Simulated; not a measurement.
**Changed inputs in constrained RPA: K2CuI6 (started from the K2PtCl6 type) (Fm-3m)**

Wanted: the sensitivity and cost of U and J for K2CuI6 (started from the K2PtCl6 type) (Fm-3m).

Method: constrained RPA on PBEsol, plane waves, PAW.

Report form: the programs' logs are mostly left out.

The structure was built from a prototype and need not be the compound's stable phase.

### Step 1. Starting point

Symmetry: Fm-3m, No. 225, cubic system. The conventional cell has a = 10.783 Å, b = 10.783 Å, c = 10.783 Å, α = 90.00°, β = 90.00°, γ = 90.00°. Nearest to K lie 12 I at 3.81 Å. Nearest to Cu lie 6 I at 2.67 Å. Nearest to I lie 1 Cu at 2.67 Å and 4 K at 3.81 Å. Farther neighbours and most contacts between anions are not listed.

The structure was relaxed with PBEsol. The structure type comes from a generator and need not be one that this composition takes. The structure was generated from a model, not taken from a measurement. The runs that relaxed it are not among those shown. The program's search for lower electronic states was switched off, so nothing shows that the state found is the lowest. Spin-orbit coupling is left out unless a step names it. The default PAW set here is soft_2. Its files were made with PBE.

### Step 2. Base: Cu d + anion p, bands v22 to c1, 2×2×2 mesh, medium accuracy

Constrained RPA screens the interaction with every transition except those inside the target bands, which a later many-body model would treat itself.

The input, input.yaml:

```yaml
crystal:
  lattice:
    - [5.39172249, 0.0, 5.39172249]
    - [5.39172249, 5.39172249, 0.0]
    - [0.0, 5.39172249, 5.39172249]
  atoms:
    - { symbol: K, position: [0.25, 0.25, 0.25] }
    - { symbol: K, position: [0.75, 0.75, 0.75] }
    - { symbol: Cu, position: [0.0, 0.0, 0.0] }
    - { symbol: I, position: [0.2472174078, 0.2472174078, 0.7527825922] }
    - { symbol: I, position: [0.7527825922, 0.7527825922, 0.2472174078] }
    - { symbol: I, position: [0.2472174078, 0.7527825922, 0.2472174078] }
    - { symbol: I, position: [0.7527825922, 0.2472174078, 0.7527825922] }
    - { symbol: I, position: [0.7527825922, 0.2472174078, 0.2472174078] }
    - { symbol: I, position: [0.2472174078, 0.7527825922, 0.7527825922] }
kpoints:
  mp_grid: { grid: [4, 4, 4] }
hamiltonian:
  xc: pbesol
scf:
  occupations: { method: gaussian, width: 0.08 }
  n_extra_bands: 19
  max_iter: 150
  lower_state_search: "off"
output:
  crpa:
    kmesh: [2, 2, 2]
    target_bands: [v22, c1]
    projections: [{ species: Cu, l: d, shell: 3 }, { species: I, l: p, shell: 5 }]
  local_orbitals:
    kmesh: [4, 4, 4]
    orbitals: [{ species: Cu, l: d, shell: 3 }, { species: I, l: p, shell: 5 }]
    window: { bands: [v22, c1] }
    seedname: lo
```

Started as:

```
$ dft run input.yaml --threads 4 --pin off --max-ram 14745MiB --backend cpu --events-out ev --progress --plain --runs-dir out
```

Run time: 4.9 min. Hardware: 4 threads of Arm Neoverse V2, shared host; peak memory 2.6 GiB; 19 min of CPU time.

Numbers from this step:

| Quantity | Value |
| --- | --- |
| U | 8.369 eV |
| U prime (inter-orbital) | 6.810 eV |
| J | 0.7793 eV |
| bare V | 27.19 eV |
| bare J | 0.9383 eV |
| stated bound on U | 0.02397 eV |
| U over bare V | 0.3078 |
| electrons in the window | 43 |
| head of the constrained inverse dielectric matrix | 0.2795 |
| least eigenvalue of the projection's overlap | 0.6282 |
| target functions | 23 |
| bands in the sums | 142 |
| r.m.s. miss of the model bands | 0.001081 eV |
| width of the target bands | 5.857 eV |
| weight of the projected orbitals in the window | 0.9629 |

On the Cu d shell, screening brings the on-site interaction from 27.2 eV down to U = 8.37 eV.

### Step 3. Changed: accuracy low

input.yaml: that of step 2 with these lines changed.

```diff
@@ -29,6 +29,2 @@
     projections: [{ species: Cu, l: d, shell: 3 }, { species: I, l: p, shell: 5 }]
-  local_orbitals:
-    kmesh: [4, 4, 4]
-    orbitals: [{ species: Cu, l: d, shell: 3 }, { species: I, l: p, shell: 5 }]
-    window: { bands: [v22, c1] }
-    seedname: lo
+    accuracy: low
```

Wall time 4.3 min (4 threads); peak memory 2.5 GiB.

This step gave:

```
U                                                 : 8.368 eV
U prime (inter-orbital)                           : 6.810 eV
J                                                 : 0.7793 eV
bare V                                            : 27.19 eV
bare J                                            : 0.9383 eV
stated bound on U                                 : 0.09483 eV
U over bare V                                     : 0.3078
electrons in the window                           : 43
head of the constrained inverse dielectric matrix : 0.2795
least eigenvalue of the projection's overlap      : 0.6282
target functions                                  : 23
bands in the sums                                 : 142
width of the target bands                         : 5.857 eV
weight of the projected orbitals in the window    : 0.9629
```

On the Cu d shell, screening brings the on-site interaction from 27.2 eV down to U = 8.37 eV.

### Step 4. Changed: smooth pair densities

input.yaml: that of step 3 with these lines changed.

```diff
@@ -29,2 +29,2 @@
     projections: [{ species: Cu, l: d, shell: 3 }, { species: I, l: p, shell: 5 }]
-    accuracy: low
+    pair_densities: pseudo
```

Wall time 6.3 min (4 threads); peak memory 2.6 GiB.

This step gave:

```
U                                                 : 8.490 eV
U prime (inter-orbital)                           : 6.793 eV
J                                                 : 0.8491 eV
bare V                                            : 27.19 eV
bare J                                            : 0.9383 eV
stated bound on U                                 : 0.007559 eV
U over bare V                                     : 0.3123
electrons in the window                           : 43
head of the constrained inverse dielectric matrix : 0.2797
least eigenvalue of the projection's overlap      : 0.6282
target functions                                  : 23
bands in the sums                                 : 142
width of the target bands                         : 5.857 eV
weight of the projected orbitals in the window    : 0.9629
```

On the Cu d shell, screening brings the on-site interaction from 27.2 eV down to U = 8.49 eV.

### Step 5. Changed: sums without a band count

input.yaml: that of step 4 with these lines changed.

```diff
@@ -29,2 +29,2 @@
     projections: [{ species: Cu, l: d, shell: 3 }, { species: I, l: p, shell: 5 }]
-    pair_densities: pseudo
+    accuracy: sum_over_states
```

It took 0.1 s on 4 threads; peak memory 0.091 GiB.

The input was rejected at the start.

The program's message: “Error: 2 input errors — fix all and re-run”

The fault put into this input: sums without a band count.

### Step 6. Changed: volume -6 %

The cell differs from the one that the last finished run ended in (a 7.625 → 7.469 Å, b 7.625 → 7.469 Å, c 7.625 → 7.469 Å).

input.yaml: that of step 5 with these lines changed.

```diff
@@ -2,5 +2,5 @@
   lattice:
-    - [5.39172249, 0.0, 5.39172249]
-    - [5.39172249, 5.39172249, 0.0]
-    - [0.0, 5.39172249, 5.39172249]
+    - [5.2816564533, 0.0, 5.2816564533]
+    - [5.2816564533, 5.2816564533, 0.0]
+    - [0.0, 5.2816564533, 5.2816564533]
   atoms:
@@ -29,2 +29,6 @@
     projections: [{ species: Cu, l: d, shell: 3 }, { species: I, l: p, shell: 5 }]
-    accuracy: sum_over_states
+  local_orbitals:
+    kmesh: [4, 4, 4]
+    orbitals: [{ species: Cu, l: d, shell: 3 }, { species: I, l: p, shell: 5 }]
+    window: { bands: [v22, c1] }
+    seedname: lo
```

Wall time 5.4 min (4 threads); peak memory 2.3 GiB.

Numbers from this step:

| Item | Value |
| --- | --- |
| U | 8.197 eV |
| U prime (inter-orbital) | 6.645 eV |
| J | 0.7754 eV |
| bare V | 27.11 eV |
| bare J | 0.9349 eV |
| stated bound on U | 0.02178 eV |
| U over bare V | 0.3023 |
| electrons in the window | 43.00 |
| head of the constrained inverse dielectric matrix | 0.2643 |
| least eigenvalue of the projection's overlap | 0.6245 |
| target functions | 23 |
| bands in the sums | 142 |
| r.m.s. miss of the model bands | 0.001353 eV |
| width of the target bands | 6.350 eV |
| weight of the projected orbitals in the window | 0.9610 |

On the Cu d shell, screening brings the on-site interaction from 27.1 eV down to U = 8.20 eV.

### Step 7. Changed: potentials

input.yaml: that of step 6 with these lines changed.

```diff
@@ -2,5 +2,5 @@
   lattice:
-    - [5.2816564533, 0.0, 5.2816564533]
-    - [5.2816564533, 5.2816564533, 0.0]
-    - [0.0, 5.2816564533, 5.2816564533]
+    - [5.39172249, 0.0, 5.39172249]
+    - [5.39172249, 5.39172249, 0.0]
+    - [0.0, 5.39172249, 5.39172249]
   atoms:
@@ -19,2 +19,3 @@
   xc: pbesol
+  pseudopotentials: { kind: paw, source: dft }
 scf:
@@ -29,6 +30 @@
     projections: [{ species: Cu, l: d, shell: 3 }, { species: I, l: p, shell: 5 }]
-  local_orbitals:
-    kmesh: [4, 4, 4]
-    orbitals: [{ species: Cu, l: d, shell: 3 }, { species: I, l: p, shell: 5 }]
-    window: { bands: [v22, c1] }
-    seedname: lo
```

Wall time 12 min (4 threads); peak memory 5.4 GiB.

Numbers from this step:

| Item | Value |
| --- | --- |
| U | 8.364 eV |
| U prime (inter-orbital) | 6.807 eV |
| J | 0.7783 eV |
| bare V | 27.19 eV |
| bare J | 0.9386 eV |
| stated bound on U | 0.03081 eV |
| U over bare V | 0.3076 |
| electrons in the window | 43.00 |
| head of the constrained inverse dielectric matrix | 0.2793 |
| least eigenvalue of the projection's overlap | 0.6305 |
| target functions | 23 |
| bands in the sums | 142 |
| width of the target bands | 5.858 eV |
| weight of the projected orbitals in the window | 0.9628 |

On the Cu d shell, screening brings the on-site interaction from 27.2 eV down to U = 8.36 eV.

### Step 8. Side by side

Times are wall times on 4 threads of Arm Neoverse V2, shared host, good to a factor of about two.

| run | bare V (eV) | U (eV) | J (eV) | bound on U (eV) | width (eV) | time |
| --- | --- | --- | --- | --- | --- | --- |
| target window | 27.19 | 8.369 | 0.779 | 0.0240 | 5.86 | 4.9 min |
| accuracy low | 27.19 | 8.368 | 0.779 | 0.0948 | 5.86 | 4.3 min |
| smooth pair densities | 27.19 | 8.490 | 0.849 | 0.0076 | 5.86 | 6.3 min |
| volume -6 % | 27.11 | 8.197 | 0.775 | 0.0218 | 6.35 | 5.4 min |
| potentials | 27.19 | 8.364 | 0.778 | 0.0308 | 5.86 | 12 min |

### Step 9. Outcome

```yaml
target_window: U 8.37 eV, J 0.78 eV
accuracy_low: U 8.37 eV, J 0.78 eV
smooth_pair_densities: U 8.49 eV, J 0.85 eV
volume_minus_6: U 8.20 eV, J 0.78 eV
potentials: U 8.36 eV, J 0.78 eV
```

**Reading.** Accuracy low moves U by −0.001 eV (within the solver's bounds, for the mean over orbitals). Smooth pair densities moves U by +0.12 eV. Volume -6 % moves U by −0.17 eV. Potentials moves U by −0.004 eV (within the solver's bounds, for the mean over orbitals) at 2.4 times the time. The printed bound covers the solver alone, not the mesh, and no denser mesh than the base was run. The parent state is non-magnetic and the interaction static (zero frequency); U depends on the window and the orbitals, so it belongs to this model alone. A window that holds the anion p bands defines a model with explicit ligands; its U belongs to that model and is not the U of DFT+U. Coarse meshes can leave U off its limit, most where the target bands are metallic.

[Paths, hosts, dates, memory and timing lines, banners, echoed tables and standing remarks are left out of the program output.]

[Logs are printed without paths, hosts, clocks, repeated set-up lines and the standing remarks that a program may print on its own settings, such as how far it seeks lower states.]

[Runs of the session that timed out or met a known fault of the program may be left out.]

[Hosts, paths, dates, database ids (printed as entryN), source tags and the programs' standing remarks are cut or masked in the printed files.]
